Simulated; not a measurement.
## 1T-SrCl2 bilayer, AB: dipole of the cell against applied field, fitted and tested on a withheld row

System: 1T-SrCl2 bilayer, AB, 4 Cl and 2 Sr in the cell. Cell as run: a = 4.600, b = 4.600, c = 25.088 Å, angles 90.0, 90.0, 120.0°, 6 atoms. From the study “1T-SrCl2 bilayer (AB) in a perpendicular field”.

Method: plane-wave DFT, PBE-D3(BJ), built-in PAW; response to a field along the normal, atoms held. The program's warnings: xc potential rough in thin density. Semilocal functionals give gaps that are too small, and excitons are not included. The field series itself is without spin-orbit coupling.

The table, with one value held back:

```
applied field (V/Å)  dipole of the cell (e·Å)
               -0.2                   -0.1260
               -0.1                         ?
                  0                    0.0000
                0.1                    0.0630
                0.2                    0.1260
               0.35                    0.2206
```

Choose a law, fit it, and give the withheld dipole of the cell (applied field = -0.1 V/Å).

**Law.** In a weak field the induced dipole is proportional to the field, so the points should lie on a straight line whose intercept is the permanent dipole. In symbols, p = c0 + c1 F, with dipole of the cell in e·Å.

**Fit.** Least squares on 5 rows: the means are 0.09 for F and 0.05672 for the value; the sums about the means are Sxx = 0.172 and Sxy = 0.108386. So c1 = Sxy/Sxx = 0.630151 and c0 = 0.05672 − c1 × 0.09 = 6.3953e-6.

```
applied field (V/Å)  computed       fit  computed − fit
               -0.2   -0.1260  -0.12602         0.00002
                  0    0.0000   0.00001        -0.00001
                0.1    0.0630   0.06302        -0.00002
                0.2    0.1260   0.12604        -0.00004
               0.35    0.2206   0.22056         0.00004
```

The slope, 0.63 e Å²/V, is the response of the cell; times 14.40 eV Å it is a polarisability volume α of 9.07 Å³. Over the cell's area of 18.33 Å², 4πα/A = 6.22 Å, which in a slab model is d (1 − 1/ε).

**Prediction.** At applied field = -0.1 V/Å the law predicts -0.06301 e·Å. The computed value is -0.0630 e·Å, within one unit of its last digit of the prediction. The row lies between fitted rows, so this is an interpolation. The miss is of the size of the rounding of the printed values.

Wall times in the study that this comes from, which may hold more runs than are used here (PBE-D3(BJ), SrCl2, 6 atoms, k-mesh 12×12×1, cutoff 420 eV), all on 4 threads of Intel Xeon Platinum 8488C (Sapphire Rapids), shared host:

| run | runs | wall time |
| --- | --- | --- |
| SCF, bands and DOS | 2 | 22 to 24 s each |
| SCF and bands | 4 | 13 to 14 s each |

[Logs are printed without paths, hosts, clocks, repeated set-up lines and the standing remarks that a program may print on its own settings, such as how far it seeks lower states.]

[Hosts, paths, dates, database ids (printed as entryN), source tags and the programs' standing remarks are cut or masked in the printed files.]

[Maps of the electrostatic potential energy from the program leave out the sawtooth potential of an applied field or a dipole correction, so their vacuum need not be flat; planar profiles and work functions include it.]
